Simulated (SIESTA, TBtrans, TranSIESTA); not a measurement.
# Transport through 1 layer of CaO(001) between Ta(100) leads, first of a series, part 4 of 5

How does the conductance change along a series of junctions, the first being 1 layer of CaO(001) between Ta(100) leads? The current runs along the third cell vector; the first and last atoms are layers of the leads.

SIESTA 5.4.2, TranSIESTA 5.4.2 and TBtrans 5.4.2; PBEsol, numerical atomic orbitals (DZP), PseudoDojo norm-conserving files converted to PSML; Green functions with half-infinite leads (the session's first sound run).

So far, conductance (G₀): step 4 (transmission at zero bias, 15 atoms, case layers 1) 0.544; step 6 (16 atoms, case layers 2) 0.0608; step 8 (19 atoms, case layers 3) 0.00688.

**9. The junction at zero bias, 20 atoms, case layers 4**

This step: PBEsol, numerical atomic orbitals (DZP), PseudoDojo norm-conserving files converted to PSML; open system by non-equilibrium Green functions (TranSIESTA 5.4.2).

System of this step: 4 layers of CaO(001) between Ta(100) leads. The cell holds 20 atoms: 12 Ta, 4 O and 4 Ca. Cell: a = 3.320 Å, b = 3.320 Å, c = 29.980 Å, α = 90.0°, β = 90.0°, γ = 90.0°. Regions: left electrode layer, 4 atoms (4 Ta); scattering region, 12 atoms (4 Ta, 4 O and 4 Ca); right electrode layer, 4 atoms (4 Ta). The structure's axis is c.

Changed here: layers 4.

Contents of DEV.fdf:

```
SystemLabel DEV
NumberOfAtoms 20
NumberOfSpecies 3
%block ChemicalSpeciesLabel
  1 73 Ta
  2 8 O
  3 20 Ca
%endblock ChemicalSpeciesLabel
LatticeConstant 1.0 Ang
%block LatticeVectors
  3.320000 0.000000 0.000000
  0.000000 3.320000 0.000000
  0.000000 0.000000 29.980000
%endblock LatticeVectors
AtomicCoordinatesFormat Ang
%block AtomicCoordinatesAndAtomicSpecies
  0.000000 0.000000 0.830000 1
  1.660000 1.660000 2.490000 1
  0.000000 0.000000 4.150000 1
  1.660000 1.660000 5.810000 1
  0.000000 0.000000 7.470000 1
  1.660000 1.660000 9.130000 1
  1.660000 1.660000 11.330000 2
  0.000000 0.000000 11.330000 3
  0.000000 0.000000 13.770000 2
  1.660000 1.660000 13.770000 3
  1.660000 1.660000 16.210000 2
  0.000000 0.000000 16.210000 3
  0.000000 0.000000 18.650000 2
  1.660000 1.660000 18.650000 3
  0.000000 0.000000 20.850000 1
  1.660000 1.660000 22.510000 1
  0.000000 0.000000 24.170000 1
  1.660000 1.660000 25.830000 1
  0.000000 0.000000 27.490000 1
  1.660000 1.660000 29.150000 1
%endblock AtomicCoordinatesAndAtomicSpecies
XC.Functional GGA
XC.Authors PBEsol
PAO.BasisSize DZP
PAO.EnergyShift 0.01 Ry
PAO.SplitNorm 0.15
Mesh.Cutoff 300 Ry
ElectronicTemperature 300 K
Spin non-polarized
MaxSCFIterations 200
SCF.MustConverge true
SCF.DM.Tolerance 0.002
SCF.H.Tolerance 0.03 eV
TS.SCF.DM.Tolerance 0.0001
TS.SCF.H.Tolerance 2.205e-04 Ry
SCF.Mixer.Method Pulay
SCF.Mixer.Weight 0.05
SCF.Mixer.History 10
WriteMullikenPop 1
%block kgrid.MonkhorstPack
  8 0 0 0.0
  0 8 0 0.0
  0 0 2 0.0
%endblock kgrid.MonkhorstPack
%block TS.Elecs
  Left
  Right
%endblock TS.Elecs
%block TS.Elec.Left
  HS ELEC.TSHS
  DM-init bulk
  chemical-potential Left
  semi-inf-direction -A3
  electrode-position 1
  bulk true
  Eta 0.0001 eV
  Out-of-core true
  tbt.Out-of-core false
%endblock TS.Elec.Left
%block TS.Elec.Right
  HS ELEC.TSHS
  DM-init bulk
  chemical-potential Right
  semi-inf-direction +A3
  electrode-position end -1
  bulk true
  Eta 0.0001 eV
  Out-of-core true
  tbt.Out-of-core false
%endblock TS.Elec.Right
%block TS.ChemPots
  Left
  Right
%endblock TS.ChemPots
%block TS.ChemPot.Left
  mu V/2
  contour.eq
    begin
      C-Left
      T-Left
    end
%endblock TS.ChemPot.Left
%block TS.Contour.C-Left
  part circle
  from -90.0 eV + V/2 to -10 kT + V/2
  points 40
  method g-legendre
%endblock TS.Contour.C-Left
%block TS.Contour.T-Left
  part tail
  from prev to inf
  points 10
  method g-fermi
%endblock TS.Contour.T-Left
%block TS.ChemPot.Right
  mu -V/2
  contour.eq
    begin
      C-Right
      T-Right
    end
%endblock TS.ChemPot.Right
%block TS.Contour.C-Right
  part circle
  from -90.0 eV - V/2 to -10 kT - V/2
  points 40
  method g-legendre
%endblock TS.Contour.C-Right
%block TS.Contour.T-Right
  part tail
  from prev to inf
  points 10
  method g-fermi
%endblock TS.Contour.T-Right
TS.Elecs.Neglect.Principal true
TS.Contours.Eq.Pole 2.5 eV
%block TS.Contours.nEq
  neq
%endblock TS.Contours.nEq
%block TS.Contour.nEq.neq
  part line
  from -|V|/2 - 5 kT to |V|/2 + 5 kT
  delta 0.02 eV
  method mid-rule
%endblock TS.Contour.nEq.neq
Diag.ParallelOverK true
SaveElectrostaticPotential true
DM.UseSaveDM true
SolutionMethod transiesta
TS.Voltage 0 eV
TS.SCF.dQ.Converge false
TS.Contours.nEq.Eta 0.005 eV
```

On the command line:

```
$ OMP_NUM_THREADS=1 mpirun -n 4 siesta DEV.fdf > s3.scf0.out
```

Log:

```text
[...]
initatomlists: Number of atoms, orbitals, and projectors:     20   316   508
siesta: k-grid: Number of k-points = 77
ts: Voltage                                         =    0.0000 Volts
Attempting to read DM, EDM from TSDE file... Failed...
Attempting to read DM from file... Failed...
InitMesh: MESH = 36 x 36 x 320 = 414720
[...]
iscf     Eharris(eV)        E_KS(eV)     FreeEng(eV)     dDmax    Ef(eV) dHmax(eV)
[...]
ts-scf:   17   -31923.221557   -31923.249406   -31923.249406  0.000758 -3.755773  0.042100
[...]
ts-scf:   19   -31923.240973   -31923.249371   -31923.249371  0.000253 -3.755773  0.000524
ts-q:   114.017    50.008     1.989    50.008     1.989  0.299E-02
ts-scf:   20   -31923.250801   -31923.250086   -31923.250086  0.000013 -3.755773  0.000628
[...]
SCF Convergence by DM+H criterion
max |DM_out - DM_in|         :     0.0000128193
max |H_out - H_in|      (eV) :     0.0006278770
     Q(TS) - Q(dev)          :     0.0029897825
SCF cycle converged after 20 iterations
Total charge                  [Q]  :    220.00299
Excess charge                [dQ]  :  2.98978E-03
siesta:         Total =  -27244.474261
siesta:         Fermi =      -3.755773
Job completed
```

It took 4.1 min on 4 MPI ranks of Arm Neoverse V1, shared host; peak memory 1.1 GiB.

The open region is not held to a fixed charge; it ends 0.0030 electron over neutrality, which is small. The largest force on an atom between the electrode layers and over 3 Å from them is 2.5 eV/Å, so this geometry lies well off its minimum at this level.

**10. Transmission at zero bias, 20 atoms, case layers 4**

This step: PBEsol, numerical atomic orbitals (DZP), PseudoDojo norm-conserving files converted to PSML; open system by non-equilibrium Green functions (TBtrans 5.4.2).

Contents of TBT.fdf:

```
TS.Voltage 0 eV
%block TBT.k
  16 0 0 0.0
  0 16 0 0.0
  0 0 1 0.0
%endblock TBT.k
%block TBT.Contour.line
  from -1.02 eV to 1.02 eV
  delta 0.04 eV
  method mid-rule
%endblock TBT.Contour.line
TBT.T.Bulk true
TBT.DOS.Gf true
TBT.T.Eig 0
TBT.Elecs.Eta 0.0001 eV
%include DEV.fdf
```

On the command line:

```
$ OMP_NUM_THREADS=1 mpirun -n 4 tbtrans TBT.fdf > s3.tbt0.out
```

Log:

```text
[set-up: chosen lines alone; mixer, timer, moment and ruler lines and repeats of a warning are left out throughout]
                           *  WELCOME TO TBtrans  *
reinit: Reading from file TBT.fdf
reinit: System Label: DEV
tbt: Number of transport k-points = 130
tbt: Electronic temperature (reference)             =  300.0000 K
tbt: No applied bias
tbt:           >> Electrodes <<
tbt: >> Left
tbt:   Chemical shift                               =    0.000000 eV
tbt:   Electronic temperature                       =  300.000000 K
[...]
tbt:   Chemical shift                               =    0.000000 eV
tbt:   Electronic temperature                       =  300.000000 K
tbt:   Electrode self-energy imaginary Eta          =  0.1000E-03 eV
ts:              >> TBtrans contour <<
 Left principal cell is perfect!
 Right principal cell is perfect!
Region (12): [A]-device
  [ 5 -- 16 ]
  [ 1 -- 4 ]
  [ 17 -- 20 ]
  [ 12 -- 16 ]
Region (3): [TRI] device region
tbt: [memory] sum of electrode and sparse: 10.187 MB
tbt: Estimated file size of DEV.TBT.nc: 8.077 MB
[...]
Currents (ensure entire Fermi function window):
Left -> Right, V [V] / I [A]:  0.00000     V /  0.00000     A
Left -> Right, V [V] / P [W]:  0.00000     V /  0.00000     W
```

Run time: 98 s. Hardware: 4 MPI ranks; peak memory 0.2 GiB.

One spin. Table of transmission by energy, zero at the Fermi level:

```csv
energy (eV),transmission
-1.000,2.8e-4
-0.920,4.2e-5
-0.800,3.5e-5
-0.720,3.8e-5
-0.600,0.0237
-0.520,5.6e-5
-0.440,7.8e-4
-0.320,1.4e-4
-0.240,1.7e-4
-0.160,1.8e-4
-0.040,3.5e-4
0.000,3.9e-4
0.040,0.00173
0.080,0.0139
0.160,0.00155
0.240,0.00251
0.320,0.00595
0.360,0.0217
0.440,0.00957
0.480,0.0327
0.520,0.0104
0.600,0.00481
0.720,0.00127
0.800,0.00616
0.920,0.0392
1.000,0.0225
```

The conductance is 0.00135 G0, 0.0025 times that of the case layers 1. That is a thermal mean; T at the Fermi level itself gives 3.9e-4 G0. One point of the energy grid, at +0.08 eV, carries about 58 % of the thermally weighted sum, so the grid doesn't resolve T(E) there and the value is uncertain. Per area that is a resistance of 1.05 Ω µm².

**11. The junction at zero bias, 23 atoms, case layers 5**

This step: PBEsol, numerical atomic orbitals (DZP), PseudoDojo norm-conserving files converted to PSML; open system by non-equilibrium Green functions (TranSIESTA 5.4.2).

System of this step: 5 layers of CaO(001) between Ta(100) leads. The cell holds 23 atoms: 13 Ta, 5 O and 5 Ca. Its edges and angles: a = 3.320 Å, b = 3.320 Å, c = 34.080 Å, α = 90.0°, β = 90.0°, γ = 90.0°. Regions: left electrode layer, 4 atoms (4 Ta); scattering region, 15 atoms (5 Ta, 5 O and 5 Ca); right electrode layer, 4 atoms (4 Ta). The structure's axis is c.

Changed here: layers 5.

Changes to DEV.fdf since step 9:

```diff
@@ -1,3 +1,3 @@
 SystemLabel DEV
-NumberOfAtoms 20
+NumberOfAtoms 23
 NumberOfSpecies 3
@@ -12,3 +12,3 @@
   0.000000 3.320000 0.000000
-  0.000000 0.000000 29.980000
+  0.000000 0.000000 34.080000
 %endblock LatticeVectors
@@ -30,8 +30,11 @@
   1.660000 1.660000 18.650000 3
-  0.000000 0.000000 20.850000 1
-  1.660000 1.660000 22.510000 1
-  0.000000 0.000000 24.170000 1
-  1.660000 1.660000 25.830000 1
-  0.000000 0.000000 27.490000 1
-  1.660000 1.660000 29.150000 1
+  1.660000 1.660000 21.090000 2
+  0.000000 0.000000 21.090000 3
+  1.660000 1.660000 23.290000 1
+  0.000000 0.000000 24.950000 1
+  1.660000 1.660000 26.610000 1
+  0.000000 0.000000 28.270000 1
+  1.660000 1.660000 29.930000 1
+  0.000000 0.000000 31.590000 1
+  1.660000 1.660000 33.250000 1
 %endblock AtomicCoordinatesAndAtomicSpecies
```

On the command line:

```
$ OMP_NUM_THREADS=1 mpirun -n 4 siesta DEV.fdf > s4.scf0.out
```

Log:

```text
[...]
initatomlists: Number of atoms, orbitals, and projectors:     23   357   571
siesta: k-grid: Number of k-points = 77
ts: Voltage                                         =    0.0000 Volts
Attempting to read DM, EDM from TSDE file... Failed...
Attempting to read DM from file... Failed...
InitMesh: MESH = 36 x 36 x 360 = 466560
[...]
iscf     Eharris(eV)        E_KS(eV)     FreeEng(eV)     dDmax    Ef(eV) dHmax(eV)
[...]
ts-scf:   30   -35194.720775   -35194.722393   -35194.722393  0.000032 -3.774150  0.003396
[...]
ts-scf:   32   -35194.720628   -35194.721569   -35194.721569  0.000031 -3.774150  0.003562
ts-q:   143.026    50.008     1.989    50.008     1.978  0.397E-03
ts-scf:   33   -35194.724724   -35194.723143   -35194.723143  0.000041 -3.774150  0.002880
[...]
SCF Convergence by DM+H criterion
max |DM_out - DM_in|         :     0.0000406033
max |H_out - H_in|      (eV) :     0.0028799149
     Q(TS) - Q(dev)          :     0.0003974260
SCF cycle converged after 33 iterations
Total charge                  [Q]  :    249.00040
Excess charge                [dQ]  :  3.97426E-04
siesta:         Total =  -30515.947318
siesta:         Fermi =      -3.774150
Job completed
```

The job ended after 6.5 min (4 MPI ranks; peak memory 1.2 GiB).

The open region is not held to a fixed charge; it ends 4.0e-4 electron over neutrality, which is small. The largest force on an atom between the electrode layers and over 3 Å from them is 2.6 eV/Å, so this geometry lies well off its minimum at this level.

**12. T(E) at 0 V, 23 atoms, case layers 5**

This step: PBEsol, numerical atomic orbitals (DZP), PseudoDojo norm-conserving files converted to PSML; open system by non-equilibrium Green functions (TBtrans 5.4.2).

TBT.fdf is that of step 10.

On the command line:

```
$ OMP_NUM_THREADS=1 mpirun -n 4 tbtrans TBT.fdf > s4.tbt0.out
```

Log:

```text
[set-up: chosen lines alone; mixer, timer, moment and ruler lines and repeats of a warning are left out throughout]
                           *  WELCOME TO TBtrans  *
reinit: Reading from file TBT.fdf
reinit: System Label: DEV
tbt: Number of transport k-points = 130
tbt: Electronic temperature (reference)             =  300.0000 K
tbt: No applied bias
tbt:           >> Electrodes <<
tbt: >> Left
tbt:   Chemical shift                               =    0.000000 eV
tbt:   Electronic temperature                       =  300.000000 K
[...]
tbt:   Chemical shift                               =    0.000000 eV
tbt:   Electronic temperature                       =  300.000000 K
tbt:   Electrode self-energy imaginary Eta          =  0.1000E-03 eV
ts:              >> TBtrans contour <<
 Left principal cell is perfect!
 Right principal cell is perfect!
Region (15): [A]-device
  [ 5 -- 19 ]
  [ 1 -- 4 ]
  [ 20 -- 23 ]
  [ 16 -- 19 ]
Region (3): [TRI] device region
tbt: [memory] sum of electrode and sparse: 11.071 MB
tbt: Estimated file size of DEV.TBT.nc: 9.115 MB
[...]
Currents (ensure entire Fermi function window):
Left -> Right, V [V] / I [A]:  0.00000     V /  0.00000     A
Left -> Right, V [V] / P [W]:  0.00000     V /  0.00000     W
```

The job ended after 1.7 min (4 MPI ranks; peak memory 0.21 GiB).

One spin. The transmission by energy, zero at the Fermi level:

energy (eV), log10 transmission and a bar from the least value:
```
   -1.000       -4.1 ########
   -0.920       -5.0 
   -0.880       -5.0 
   -0.800       -5.1 
   -0.720       -5.0 #
   -0.640       -4.8 ##
   -0.600       -4.7 ###
   -0.520       -4.8 ##
   -0.440       -3.7 ############
   -0.360       -4.4 ######
   -0.320       -4.4 #####
   -0.240       -4.3 ######
   -0.160       -4.2 #######
   -0.120       -4.2 ########
   -0.040       -3.2 ###############
    0.000       -3.7 ###########
    0.040       -2.8 ###################
    0.080       -2.2 ########################
    0.120       -2.8 ###################
    0.160       -3.2 ################
    0.240       -2.7 ####################
    0.320       -2.1 #########################
    0.360       -1.9 ###########################
    0.400       -1.6 #############################
    0.440       -1.6 #############################
    0.520       -2.6 ####################
    0.600       -2.6 #####################
    0.640       -2.4 ######################
    0.720       -2.8 ###################
    0.800       -2.6 #####################
    0.880       -1.5 ##############################
    0.920       -1.6 #############################
    0.960       -1.5 #############################
    1.000       -1.5 #############################
```

The conductance is 9.1e-4 G0, 0.0017 times that of the case layers 1. That is a thermal mean; T at the Fermi level itself gives 2.0e-4 G0, and T(E) is not smooth near it. Per area that is a resistance of 1.56 Ω µm².

**13. The junction at zero bias, 24 atoms, case layers 6**

This step: PBEsol, numerical atomic orbitals (DZP), PseudoDojo norm-conserving files converted to PSML; open system by non-equilibrium Green functions (TranSIESTA 5.4.2).

System of this step: 6 layers of CaO(001) between Ta(100) leads. The cell holds 24 atoms: 12 Ta, 6 O and 6 Ca. Cell: a = 3.320 Å, b = 3.320 Å, c = 34.860 Å, α = 90.0°, β = 90.0°, γ = 90.0°. Regions: left electrode layer, 4 atoms (4 Ta); scattering region, 16 atoms (4 Ta, 6 O and 6 Ca); right electrode layer, 4 atoms (4 Ta). The structure's axis is c.

Changed here: layers 6.

Changes to DEV.fdf since step 11:

```diff
@@ -1,3 +1,3 @@
 SystemLabel DEV
-NumberOfAtoms 23
+NumberOfAtoms 24
 NumberOfSpecies 3
@@ -12,3 +12,3 @@
   0.000000 3.320000 0.000000
-  0.000000 0.000000 34.080000
+  0.000000 0.000000 34.860000
 %endblock LatticeVectors
@@ -32,9 +32,10 @@
   0.000000 0.000000 21.090000 3
-  1.660000 1.660000 23.290000 1
-  0.000000 0.000000 24.950000 1
-  1.660000 1.660000 26.610000 1
-  0.000000 0.000000 28.270000 1
-  1.660000 1.660000 29.930000 1
-  0.000000 0.000000 31.590000 1
-  1.660000 1.660000 33.250000 1
+  0.000000 0.000000 23.530000 2
+  1.660000 1.660000 23.530000 3
+  0.000000 0.000000 25.730000 1
+  1.660000 1.660000 27.390000 1
+  0.000000 0.000000 29.050000 1
+  1.660000 1.660000 30.710000 1
+  0.000000 0.000000 32.370000 1
+  1.660000 1.660000 34.030000 1
 %endblock AtomicCoordinatesAndAtomicSpecies
```

On the command line:

```
$ OMP_NUM_THREADS=1 mpirun -n 4 siesta DEV.fdf > s5.scf0.out
```

Log:

```text
[...]
initatomlists: Number of atoms, orbitals, and projectors:     24   360   570
siesta: k-grid: Number of k-points = 77
ts: Voltage                                         =    0.0000 Volts
Attempting to read DM, EDM from TSDE file... Failed...
Attempting to read DM from file... Failed...
InitMesh: MESH = 36 x 36 x 384 = 497664
[...]
iscf     Eharris(eV)        E_KS(eV)     FreeEng(eV)     dDmax    Ef(eV) dHmax(eV)
[...]
ts-scf:   25   -34925.680007   -34925.666690   -34925.666690  0.000295 -3.754841  0.008047
[...]
ts-scf:   27   -34925.658413   -34925.651580   -34925.651580  0.000048 -3.754841  0.004156
ts-q:   146.016    50.008     1.990    50.008     1.990  0.360E-02
ts-scf:   28   -34925.672005   -34925.661787   -34925.661787  0.000073 -3.754841  0.002031
[...]
SCF Convergence by DM+H criterion
max |DM_out - DM_in|         :     0.0000732830
max |H_out - H_in|      (eV) :     0.0020310817
     Q(TS) - Q(dev)          :     0.0035987358
SCF cycle converged after 28 iterations
Total charge                  [Q]  :    252.00360
Excess charge                [dQ]  :  3.59874E-03
siesta:         Total =  -30246.885962
siesta:         Fermi =      -3.754841
Job completed
```

Wall time 5.8 min (4 MPI ranks); peak memory 1.2 GiB.

The open region is not held to a fixed charge; it ends 0.0036 electron over neutrality, which is small. The largest force on an atom between the electrode layers and over 3 Å from them is 2.5 eV/Å, so this geometry lies well off its minimum at this level.

**14. T(E) at 0 V, 24 atoms, case layers 6**

This step: PBEsol, numerical atomic orbitals (DZP), PseudoDojo norm-conserving files converted to PSML; open system by non-equilibrium Green functions (TBtrans 5.4.2).

TBT.fdf is that of step 12.

On the command line:

```
$ OMP_NUM_THREADS=1 mpirun -n 4 tbtrans TBT.fdf > s5.tbt0.out
```

Log:

```text
[set-up: chosen lines alone; mixer, timer, moment and ruler lines and repeats of a warning are left out throughout]
                           *  WELCOME TO TBtrans  *
reinit: Reading from file TBT.fdf
reinit: System Label: DEV
tbt: Number of transport k-points = 130
tbt: Electronic temperature (reference)             =  300.0000 K
tbt: No applied bias
tbt:           >> Electrodes <<
tbt: >> Left
tbt:   Chemical shift                               =    0.000000 eV
tbt:   Electronic temperature                       =  300.000000 K
[...]
tbt:   Chemical shift                               =    0.000000 eV
tbt:   Electronic temperature                       =  300.000000 K
tbt:   Electrode self-energy imaginary Eta          =  0.1000E-03 eV
ts:              >> TBtrans contour <<
 Left principal cell is perfect!
 Right principal cell is perfect!
Region (16): [A]-device
  [ 5 -- 20 ]
  [ 1 -- 4 ]
  [ 21 -- 24 ]
  [ 16 -- 20 ]
Region (4): [TRI] device region
tbt: [memory] sum of electrode and sparse: 10.811 MB
tbt: Estimated file size of DEV.TBT.nc: 9.190 MB
[...]
Currents (ensure entire Fermi function window):
Left -> Right, V [V] / I [A]:  0.00000     V /  0.00000     A
Left -> Right, V [V] / P [W]:  0.00000     V /  0.00000     W
```

Wall time 1.7 min (4 MPI ranks); peak memory 0.24 GiB.

One spin. The transmission by energy, zero at the Fermi level:

energy (eV), log10 transmission and a bar from the least value:
```
   -1.000       -5.1 ####
   -0.920       -5.5 #
   -0.880       -5.5 #
   -0.800       -5.6 
   -0.720       -5.7 
   -0.640       -5.5 #
   -0.600       -3.6 ###############
   -0.520       -5.5 #
   -0.440       -4.5 ########
   -0.360       -5.1 ####
   -0.320       -5.1 ####
   -0.240       -5.0 #####
   -0.160       -4.8 ######
   -0.120       -4.7 #######
   -0.040       -4.6 ########
    0.000       -4.3 ##########
    0.040       -3.7 ##############
    0.120       -3.4 ################
    0.160       -3.4 ################
    0.240       -2.5 ######################
    0.320       -2.0 ##########################
    0.360       -1.6 #############################
    0.440       -2.4 #######################
    0.520       -2.8 ####################
    0.600       -2.6 ######################
    0.640       -2.4 ########################
    0.720       -1.9 ###########################
    0.800       -2.6 ######################
    0.840       -1.5 ##############################
    0.880       -1.6 #############################
    0.920       -1.5 ##############################
    1.000       -1.4 ##############################
```

The conductance is 1.6e-4 G0, 2.9e-4 times that of the case layers 1. That is a thermal mean; T at the Fermi level itself gives 5.0e-5 G0, and T(E) is not smooth near it. Per area that is a resistance of 9.03 Ω µm².

(Continued in part 5 of 5.)

[Logs are printed without paths, hosts, clocks, repeated set-up lines and the standing remarks that a program may print on its own settings, such as how far it seeks lower states.]

[Hosts, paths, dates, database ids (printed as entryN), source tags and the programs' standing remarks are cut or masked in the printed files.]

[The hand estimate by Mott's formula is printed only where it lies within 25 % of the full integral.]
